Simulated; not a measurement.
**AlN (P6_3mc):Mg_Al-H (0), local modes and isotope shifts**

Which modes are local to Mg_Al-H in AlN (P6_3mc), and how do they shift with mass?

Main program and level: unnamed code; plane-wave PAW DFT, LDA; finite-displacement force constants among the atoms nearest to a defect, the others at rest.

## 1. The structure

The cell holds 97 atoms: 47 Al, 48 N, 1 Mg and 1 H. Cell: a = 10.700 Å, b = 10.700 Å, c = 9.887 Å, α = 90.0°, β = 90.0°, γ = 120.0°. It derives from AlN (space group P6_3mc). Nearest the centre at fractional (0.500, 0.667, 0.440): N82 at 0.26 Å, H97 at 1.31 Å, Mg77 at 1.85 Å, Al76 at 1.99 Å, Al30 at 2.00 Å, Al73 at 2.03 Å, N79 at 3.06 Å, N33 at 3.06 Å.

The cell's shortest repeat is 9.9 Å.

## 2. Vibrational modes, charge 0

Displacing only the atoms next to the defect is far cheaper than the whole cell and serves for modes that stay there; each atom costs up to six self-consistent solves.

The 5 atoms nearest to the defect's starting centre are displaced in turn, the others stay at rest.

The choice cuts a shell of neighbours at 2.03 Å, so modes on the outermost atoms depend on the cut, which can also split degenerate modes.

phon.q0/input.yaml

```yaml
crystal:
  lattice:
    - [9.26631342, 5.34990855, 0.0]
    - [-9.26631342, 5.34990855, 0.0]
    - [0.0, 0.0, 9.8865429]
  atoms:
    - { symbol: Al, position: [0.00052996021, 0.16625870974, 0.24887688011] }
    - { symbol: Al, position: [0.16699250262, -0.00079177542, 0.24868115221] }
    - { symbol: Al, position: [0.33392727259, 0.33200828373, 0.2482865994] }
    - { symbol: Al, position: [9.05046e-05, 0.33332685134, 0.4989822616] }
    - { symbol: Al, position: [0.16640073878, 0.16408674483, 0.49840662697] }
    - { symbol: Al, position: [0.33302196828, -0.00080909281, 0.49898369326] }
    - { symbol: "N", position: [0.00020932806, 0.33253238947, 0.18931002309] }
    - { symbol: "N", position: [0.16689481812, 0.16586035089, 0.18985977906] }
    - { symbol: "N", position: [0.33393487405, -1.525042e-05, 0.18930798192] }
    - { symbol: "N", position: [0.00287706777, 0.16949831131, 0.43974004174] }
    - { symbol: "N", position: [0.16822994476, -0.0007079516, 0.43946904982] }
    - { symbol: "N", position: [0.33387521457, 0.33061963388, 0.43986166908] }
    - { symbol: Al, position: [0.00085123448, 0.16658374381, 0.74861190435] }
    - { symbol: Al, position: [0.16641049632, -0.00096272781, 0.74836648289] }
    - { symbol: Al, position: [0.33402918127, 0.33127575368, 0.74985071661] }
    - { symbol: Al, position: [-0.00015928007, 0.33243283188, 0.99848817707] }
    - { symbol: Al, position: [0.16683395691, 0.16572606705, 0.99886923661] }
    - { symbol: Al, position: [0.33366697276, 8.372941e-05, 0.99848617729] }
    - { symbol: "N", position: [0.00068777835, 0.33344131882, 0.68984420182] }
    - { symbol: "N", position: [0.1671714228, 0.16613038643, 0.68938202741] }
    - { symbol: "N", position: [0.33350532691, -0.00092213704, 0.68984584817] }
    - { symbol: "N", position: [0.00108385855, 0.16681714128, 0.93940699983] }
    - { symbol: "N", position: [0.16743154253, -0.00012504246, 0.93920175267] }
    - { symbol: "N", position: [0.33356230615, 0.33214222578, 0.9398900124] }
    - { symbol: Al, position: [0.00028734885, 0.66625846847, 0.24855583228] }
    - { symbol: Al, position: [0.16585120233, 0.49824680151, 0.24759725695] }
    - { symbol: Al, position: [0.33385989674, 0.83426953447, 0.24760217537] }
    - { symbol: Al, position: [-0.00063803818, 0.8336114669, 0.49777905942] }
    - { symbol: Al, position: [0.16504100438, 0.6662596149, 0.49977431424] }
    - { symbol: Al, position: [0.32573388813, 0.48769167798, 0.50498171093] }
    - { symbol: "N", position: [0.00185904522, 0.8329104217, 0.18833355234] }
    - { symbol: "N", position: [0.16779743572, 0.66625814165, 0.19037048174] }
    - { symbol: "N", position: [0.33267346775, 0.49802951273, 0.18866331322] }
    - { symbol: "N", position: [-2.827017e-05, 0.66625709513, 0.43958894337] }
    - { symbol: "N", position: [0.16771449873, 0.50008838076, 0.44000934184] }
    - { symbol: "N", position: [0.33387909103, 0.83243710846, 0.44001264578] }
    - { symbol: Al, position: [-0.0005924749, 0.66625853198, 0.74820286191] }
    - { symbol: Al, position: [0.16599232473, 0.49960803126, 0.74993506683] }
    - { symbol: Al, position: [0.3326455109, 0.83290995377, 0.74992986017] }
    - { symbol: Al, position: [0.00098100595, 0.8330936595, 0.99810559398] }
    - { symbol: Al, position: [0.16666747618, 0.66625908839, 0.99907871335] }
    - { symbol: Al, position: [0.33199832886, 0.49773849207, 0.99807013804] }
    - { symbol: "N", position: [2.1011e-05, 0.832918423, 0.68942477545] }
    - { symbol: "N", position: [0.16693203833, 0.66625818179, 0.69014082445] }
    - { symbol: "N", position: [0.33335819502, 0.49889205721, 0.69255704923] }
    - { symbol: "N", position: [0.0006565243, 0.6662582801, 0.93913169191] }
    - { symbol: "N", position: [0.16643222078, 0.49953404755, 0.94021033641] }
    - { symbol: "N", position: [0.33315751528, 0.83298281545, 0.9402066522] }
    - { symbol: Al, position: [0.50052974234, 0.16625677397, 0.24887725718] }
    - { symbol: Al, position: [0.66817770635, 0.00051010012, 0.2482884361] }
    - { symbol: Al, position: [0.83404257439, 0.33330846356, 0.24868126911] }
    - { symbol: Al, position: [0.501594902, 0.33069728022, 0.49838530453] }
    - { symbol: Al, position: [0.66857082331, 0.16842652757, 0.49840743462] }
    - { symbol: Al, position: [0.83715684811, 0.00182021098, 0.49838655781] }
    - { symbol: "N", position: [0.49950681305, 0.33173199144, 0.18854353953] }
    - { symbol: "N", position: [0.66729378332, 0.16665674456, 0.18985869907] }
    - { symbol: "N", position: [0.83403127301, 0.00078337316, 0.18854274708] }
    - { symbol: "N", position: [0.499638138, 0.16301904897, 0.4397404474] }
    - { symbol: "N", position: [0.66951288431, 0.00189260834, 0.43986303662] }
    - { symbol: "N", position: [0.83519622396, 0.33322278091, 0.43946945069] }
    - { symbol: Al, position: [0.50052672515, 0.16593347892, 0.74861219187] }
    - { symbol: Al, position: [0.66900931469, 0.00123832837, 0.74984684869] }
    - { symbol: Al, position: [0.83363194121, 0.3334795132, 0.74836607639] }
    - { symbol: Al, position: [0.50055487493, 0.33231622641, 0.99841736436] }
    - { symbol: Al, position: [0.66736652112, 0.16679053637, 0.99886778962] }
    - { symbol: Al, position: [0.8344961455, 0.00020037021, 0.99841624956] }
    - { symbol: "N", position: [0.50001916401, 0.3319024019, 0.6898274013] }
    - { symbol: "N", position: [0.66730015384, 0.16638601726, 0.68938214193] }
    - { symbol: "N", position: [0.83437489197, 0.0006145643, 0.68982755882] }
    - { symbol: "N", position: [0.50052634406, 0.16570020813, 0.93940705138] }
    - { symbol: "N", position: [0.66767789336, 0.00037398366, 0.93988764833] }
    - { symbol: "N", position: [0.833815528, 0.33264198436, 0.93920177771] }
    - { symbol: Al, position: [0.50248992925, 0.66625993993, 0.23420962444] }
    - { symbol: Al, position: [0.66754694911, 0.49729353073, 0.24855539263] }
    - { symbol: Al, position: [0.83651274856, 0.83522351544, 0.24855536272] }
    - { symbol: Al, position: [0.50428813256, 0.84481067088, 0.5049641218] }
    - { symbol: Mg, position: [0.66497246776, 0.66625282002, 0.49519994743] }
    - { symbol: Al, position: [0.83200790547, 0.49890425639, 0.49777918864] }
    - { symbol: "N", position: [0.50090239463, 0.83449036802, 0.18866585076] }
    - { symbol: "N", position: [0.66947343401, 0.6662590619, 0.18939801348] }
    - { symbol: "N", position: [0.83520694781, 0.49960603458, 0.18833347426] }
    - { symbol: "N", position: [0.47674333933, 0.66625768767, 0.42982046988] }
    - { symbol: "N", position: [0.66522128047, 0.48873889874, 0.4353142261] }
    - { symbol: "N", position: [0.84273683022, 0.84377560886, 0.43531566141] }
    - { symbol: Al, position: [0.50063355882, 0.6662601181, 0.75303284999] }
    - { symbol: Al, position: [0.66645621581, 0.50026265769, 0.74846457079] }
    - { symbol: Al, position: [0.8324521762, 0.83225429807, 0.74846327972] }
    - { symbol: Al, position: [0.50051843008, 0.83478022525, 0.99807169086] }
    - { symbol: Al, position: [0.66884408267, 0.66625918012, 0.99604386544] }
    - { symbol: Al, position: [0.83414558415, 0.49942352414, 0.9981057035] }
    - { symbol: "N", position: [0.50072477067, 0.83362368426, 0.69254803024] }
    - { symbol: "N", position: [0.6645292572, 0.66625820157, 0.69990747428] }
    - { symbol: "N", position: [0.8333602934, 0.4995985101, 0.68942504811] }
    - { symbol: "N", position: [0.49904685558, 0.66626057936, 0.94432897897] }
    - { symbol: "N", position: [0.6671239686, 0.49819858819, 0.94033645728] }
    - { symbol: "N", position: [0.83518473049, 0.83431920727, 0.94033571247] }
    - { symbol: H, position: [0.38304004295, 0.66619531091, 0.39926483549] }
  host:
    repeats: [2, 2, 2]
    atoms:
      - { symbol: Al, position: [0.0, 0.33333333, 0.49700755] }
      - { symbol: Al, position: [0.33333333, 0.0, 0.49700755] }
      # ... 10 more atoms of the perfect host
basis:
  ecutwfc: 420
  xc_grid: 2
hamiltonian:
  xc: lda
kpoints:
  mp_grid: { grid: [1, 1, 1] }
scf:
  occupations: { method: fermi_dirac, width: 0.01 }
  max_iter: 100
output: {}
checkpoint:
  read: "../q0.relax_smeared.run"
  write: "../phon.q0.run"
  compress: false
  write_wavefunctions: false
  write_every: 100000
phonons:
  supercell: [1, 1, 1]
  displaced_sites: [29, 75, 76, 81, 96]
```

Launch:

```bash
$ dft run input.yaml --threads 4 --pin off --max-ram 7536MiB --backend cpu --events-out ev --progress --plain --runs-dir out
```

Numbers of over 12 decimals in the logs are rounded to 6 here.

Log:

```text
[... repeated set-up lines and file paths are left out, and long positions are rounded to six places ...]
Engine: dft, aarch64-unknown-linux-gnu
Pseudopotentials: kind: paw
Pseudopotential: Al, paw, valence charge 3, recommended cutoff 420 eV (normal), Al.paw
Pseudopotential: N, paw, valence charge 5, recommended cutoff 420 eV (normal), N.paw
Pseudopotential: Mg, paw, valence charge 10, recommended cutoff 420 eV (normal), Mg.paw
Pseudopotential: H, paw, valence charge 1, recommended cutoff 420 eV (normal), H.paw
Functional definition: SPW92
  exchange = slater_x
  correlation = pw_c
Crystal: 97 atoms, lattice volume = 980.230 Å³
Basis set: ecut = 420 eV, 19239 PW (Γ), exchange–correlation on 144×144×144 points (8 copies of the dense FFT grid, shifted against one another)
Bands: 293, of which v1, the nominal top of the filled ones, is band 196 counted from 1 (195 counted from 0)
Symmetry: 1 space group operations
k-points: 1
Non-local potential: Al, projectors of the file, l = 0: 2, l = 1: 2, l = 2: 1
Non-local potential: N, projectors of the file, l = 0: 2, l = 1: 2, l = 2: 1
Non-local potential: Mg, projectors of the file, l = 0: 3, l = 1: 2, l = 2: 1
Non-local potential: H, projectors of the file, l = 0: 2, l = 1: 1
PAW form: soft (Blöchl's): semilocal exchange-correlation on the pseudo side does not see the compensation charge
PAW frozen core: Al, regenerated for the run's functional, and the local potential with it (the file was generated under x = pbe(κ = 0.804, μ = 0.219515), c = pbe(β = 0.066725))
PAW frozen core: N, regenerated for the run's functional, and the local potential with it (the file was generated under x = pbe(κ = 0.804, μ = 0.219515), c = pbe(β = 0.066725))
PAW frozen core: Mg, regenerated for the run's functional, and the local potential with it (the file was generated under x = pbe(κ = 0.804, μ = 0.219515), c = pbe(β = 0.066725))
PAW one-centre angular grid: Al, 110 points (default); XC on 64 Gauss nodes
PAW one-centre angular grid: N, 110 points (default); XC on 64 Gauss nodes
PAW one-centre angular grid: Mg, 110 points (default); XC on 64 Gauss nodes
PAW one-centre angular grid: H, 110 points (default); XC on 64 Gauss nodes
Initial density: read from a saved state, or passed on in memory by an earlier SCF of this step, an earlier step, the calling program or the single point that the run made first
Initial wavefunctions: those read from a saved state, or passed on in memory by an earlier step or the calling program
Functional: x = slater, c = lda
iter 1 solved again at ethr=1.00e-12 eV; its pass at ethr=3.10e-3 eV (dr2=2.96e-9 eV) is discarded
SCF iter   1: F=—  HF=-44114.802899 eV  |F-HF|=—  |Δ(HF+E_count)|=         —  Δρ=5.16e-7  dr2=2.84e-9  ethr=1.00e-12  ⟨swp⟩=2.0  Hψ=1006  notcnv=0
preconditioner: auto → Resta (q_TF=auto, 2.342 Å⁻¹)  ε∞=4.1  [insulator: Δε(μ)=4.314 eV  Ē_g=13.176 eV  σ=0.010 eV  W_gap=1.00  n_scr=210 (ndim 8)  ℏωp=23.2 eV  f_vac=0.000  D(μ)=0.00/eV (n_scr^D=0)  ε∞_Penn≈4.1]
SCF iter   2: F=—  HF=-44114.802899 eV  |F-HF|=—  |Δ(HF+E_count)|=  3.13e-10  Δρ=3.10e-7  dr2=1.14e-9  ethr=1.00e-12  ⟨swp⟩=1.0  Hψ=293  notcnv=0
SCF iter   3: F=—  HF=-44114.802899 eV  |F-HF|=—  |Δ(HF+E_count)|=  1.67e-10  Δρ=1.49e-7  dr2=2.16e-10  ethr=1.00e-12  ⟨swp⟩=1.0  Hψ=293  notcnv=0
SCF iter   4: F=-44114.802899 eV  HF=-44114.802899 eV  |F-HF|=1.46e-11  |Δ(HF+E_count)|=  1.46e-11  Δρ=2.28e-8  dr2=2.68e-12  ethr=1.00e-12  ⟨swp⟩=4.0  Hψ=881  notcnv=0
SCF 1 converged in 4 iterations: F = -44114.802899 eV  dr2 = 2.68e-12
[...]
SCF 2 converged in 8 iterations: F = -44114.802821 eV  dr2 = 2.00e-12
[...]
SCF 3 converged in 4 iterations: F = -44114.802821 eV  dr2 = 5.28e-13
[...]
SCF 4 converged in 8 iterations: F = -44114.802836 eV  dr2 = 1.87e-12
[...]
SCF 5 converged in 4 iterations: F = -44114.802842 eV  dr2 = 3.62e-13
[...]
SCF 6 converged in 8 iterations: F = -44114.802834 eV  dr2 = 2.91e-12
[...]
SCF 7 converged in 4 iterations: F = -44114.802821 eV  dr2 = 4.99e-13
[...]
SCF 8 converged in 8 iterations: F = -44114.802829 eV  dr2 = 9.47e-13
[...]
SCF 9 converged in 4 iterations: F = -44114.802822 eV  dr2 = 9.14e-13
[...]
SCF 10 converged in 8 iterations: F = -44114.802873 eV  dr2 = 9.24e-13
[...]
SCF 11 converged in 4 iterations: F = -44114.802862 eV  dr2 = 4.59e-13
[...]
SCF 12 converged in 8 iterations: F = -44114.802879 eV  dr2 = 4.96e-13
[...]
SCF 13 converged in 4 iterations: F = -44114.802879 eV  dr2 = 5.63e-13
[...]
SCF 14 converged in 8 iterations: F = -44114.802802 eV  dr2 = 4.62e-12
[...]
SCF 27 converged in 4 iterations: F = -44114.802877 eV  dr2 = 1.25e-12
[...]
SCF 28 converged in 8 iterations: F = -44114.802845 eV  dr2 = 4.82e-12
[...]
SCF 29 converged in 4 iterations: F = -44114.802861 eV  dr2 = 1.26e-12
[...]
SCF 30 converged in 8 iterations: F = -44114.802852 eV  dr2 = 5.44e-12
[...]
SCF 31 converged in 4 iterations: F = -44114.802869 eV  dr2 = 1.23e-12
SCF converged after 4 iterations
Free energy (F): -44114.802899 eV
Harris-Foulkes:  -44114.802899 eV  (|F-HF|=1.46e-11)
Internal energy: -44114.802899 eV  (E = F + TS)
E sigma→0 (E₀):  -44114.802899 eV
Fermi energy:    9.365595 eV
--- Per-component energies (eV) ---
  E_band       = 393.186218
  E_kinetic    = 7746.859659
  E_local      = -12521.388826  (includes V_loc(G=0)·N_el)
  E_nonlocal   = 2855.358638
  E_hartree    = 4364.275109
  E_xc         = -4841.609703
  E_vxc        = -5202.416627  (∫ρ·V_xc dr)
  E_paw        = -26810.225144  (= ΣΔE_a)
  E_vpaw       = -1213.779941  (= ΣTr[D̂ρ^β])
  E_aug_tail   = 0.003163  (compensation charges beyond the density's cutoff)
  E_ewald      = -14914.687065
  E_core_change = 6.611270  (= ΣΔE_core)
  E_smearing   = -0.000000  (= −TS)
  E_closure    = 0.000000  (closes the sum)
  Σ components = -44114.802899   (vs F -44114.802899, Δ=0.00e0)
--- Forces (eV/Å), atoms counted from 1 ---
  atom   1  Al    -0.00009056     0.00074960    -0.00054118
  atom   2  Al     0.00053105     0.00064783    -0.00043856
  [... 27 atoms left out ...]
  atom  30  Al     0.00005782    -0.00116275     0.00252942
  [... 2 atoms left out ...]
  atom  33  N      0.00080106     0.00044262    -0.00088642
  [... 39 atoms left out ...]
  atom  73  Al     0.00091478     0.00083782    -0.00121306
  [... 2 atoms left out ...]
  atom  76  Al    -0.00129939     0.00096845     0.00306783
  atom  77  Mg    -0.00634752    -0.00317132    -0.00334286
  [... 1 atom left out ...]
  atom  79  N      0.00075943     0.00020477    -0.00109078
  atom  80  N      0.00060698     0.00024337     0.00197522
  [... 1 atom left out ...]
  atom  82  N      0.00510982     0.00173411     0.00093335
  [... 8 atoms left out ...]
  atom  91  N      0.00054540     0.00056848    -0.00027749
  [... 5 atoms left out ...]
  atom  97  H      0.00153767     0.00226173    -0.00015312
  max |Σ_I F_I| component: 6.97e-7 eV/Å
--- Band table (eV) ---
  k-point 0: bands = ["-64.6733", "-32.1553", "-32.0974", "-32.0869", [... 285 left out ...] "17.5563", "17.7852", "17.8067", "17.8892"]
--- Phonons: 30 displaced members + reference (amplitude 0.0025 Å, Σ member SCF iterations 180) ---
  symmetry images taken by strict's conditions (phonons.symmetry_images: auto; settled by no image being taken that strict refuses)
  force constants formed among 5 of 97 sites (Al 29, Al 75, Mg 76, N 81, H 96); the other 92 at rest. The modes move the named sites alone.
  the frequencies, the zero-point energy and the sums are of the block with the acoustic sum rule laid on its rows. Row sums over every site: 2.3e-4 eV/Å² at the most
  transpose residual: 3.2e-4 eV/Å²
  largest component of a force at the reference: 6.3e-3 eV/Å on a named site, 4.0e-3 eV/Å on a site at rest
  frequencies among the named sites at Γ of the cell (cm⁻¹): 305.28 322.83 377.54 416.03 428.27 438.99 447.44 482.87 491.29 525.52 590.14 633.87 975.40 984.76 3089.33
  unstable modes among the named sites: 0
  frequencies as built, with no sum rule (cm⁻¹): 305.28 322.83 377.54 416.03 428.27 438.98 447.44 482.87 491.29 525.52 590.14 633.87 975.39 984.76 3089.32
  zero-point energy: 0.651509 eV/cell   skipped modes (ω ≤ 0): 0
  not written: the harmonic force-constant file, the file of eigenvectors (these modes' are written with the force constants), the density of states and the dispersion, which are of every site
```

The job ended after 2.8 min (4 threads of Arm Neoverse V2, shared host; peak memory 1.1 GiB).

Reading the cycles: dr2 is the Hartree energy of the density residual (eV), the measure of convergence; HF is the Harris–Foulkes estimate of the energy, which meets the free energy F at convergence.

Frequencies (cm⁻¹): 305, 323, 378, 416, 428, 439, 447, 483, 491, 526, 590, 634, 975, 985, 3089.

The highest modes, neighbours within 0.3 cm⁻¹ together, with the atoms that hold the largest share of the mass-weighted motion:

```csv
mode (cm⁻¹),modes,mostly on,share
3089,1,H97,0.94
985,1,H97,0.92
975,1,H97,0.96
634,1,N82,0.80
590,1,N82,0.72
526,1,N82,0.46
491,1,2 Al atoms,0.82
483,1,2 Al atoms,0.97
447,1,2 Al atoms,0.61
439,1,2 Al atoms,0.81
428,1,2 Al atoms,0.67
416,1,Mg77,0.80
```

Displacements in the mode at 3089 cm⁻¹, the longest set to 1:

```csv
atom,x,y,z
H97,-0.82,-0.48,-0.31
N82,0.06,0.03,0.02
```

The same force constants with one atom's mass changed (harmonic; one of equivalent atoms and modes; a selection: the three modes with most weight on each atom were tried, and rows pass where the shift fits the atom's share). 0.113 u is the muon, whose zero-point motion makes the harmonic value poor.

```csv
atom,mass (u),new mass (u),mode (cm⁻¹),with the new mass (cm⁻¹),old over new
H97,1.008,0.113,3089,8952,0.345
H97,1.008,0.113,985,2850,0.345
H97,1.008,0.113,975,2866,0.340
H97,1.008,2.014,3089,2256,1.370
H97,1.008,2.014,985,727,1.354
H97,1.008,2.014,975,712,1.370
H97,1.008,3.016,3089,1901,1.625
H97,1.008,3.016,985,626,1.574
H97,1.008,3.016,975,622,1.568
Mg77,24.305,25.983,416,404,1.029
Mg77,24.305,25.983,378,366,1.032
Mg77,24.305,25.983,305,297,1.029
N82,14.007,15.000,634,617,1.028
N82,14.007,15.000,590,576,1.024
N82,14.007,15.000,526,518,1.014
```

## 3. Results

```
atoms displaced      : 5
highest modes        : 3089, 985, 975, 634 cm⁻¹
highest mode lies on : H97, share 0.94
```

In words: The highest mode among the displaced atoms lies at 3089 cm⁻¹, with a share of 0.94 on H97. More than 3 % above the host's highest zone-centre mode (945 cm⁻¹, from a linear-response run of the host's unit cell, which may be at another functional or a lower cutoff, so it is good to some per cent) lie 3089 cm⁻¹ (H97), 985 cm⁻¹ (H97), 975 cm⁻¹ (H97). A mode above the host's spectrum can't spread into the crystal, and holding atoms can only lower the highest mode, so that one is local unless the host has higher modes off the zone centre. In the relaxed cell the nearest neighbours of H97 are N82 at 1.05 Å, Al30 at 1.99 Å and Al76 at 1.99 Å. Deuterium moves the 3089 cm⁻¹ mode to 2256 cm⁻¹, a ratio of 1.370 against √2 = 1.414 for a hydrogen on a fixed wall. These values are harmonic: anharmonicity lowers a free stretch of hydrogen by some per cent, and for hydrogen in a short hydrogen bond or a bridge it is much larger. Limits: harmonic modes at zero temperature, the far atoms held, one cell of 97 atoms sampled at the zone centre, and LDA's own bond lengths, which move frequencies by a few per cent.

[Logs are printed without paths, hosts, clocks, repeated set-up lines and the standing remarks that a program may print on its own settings, such as how far it seeks lower states.]

[Hosts, paths, dates, database ids (printed as entryN), source tags and the programs' standing remarks are cut or masked in the printed files.]

[For some hosts the program warned that the k-mesh of the response run may be too coarse for force constants and the static dielectric constant; such warnings are not shown here.]
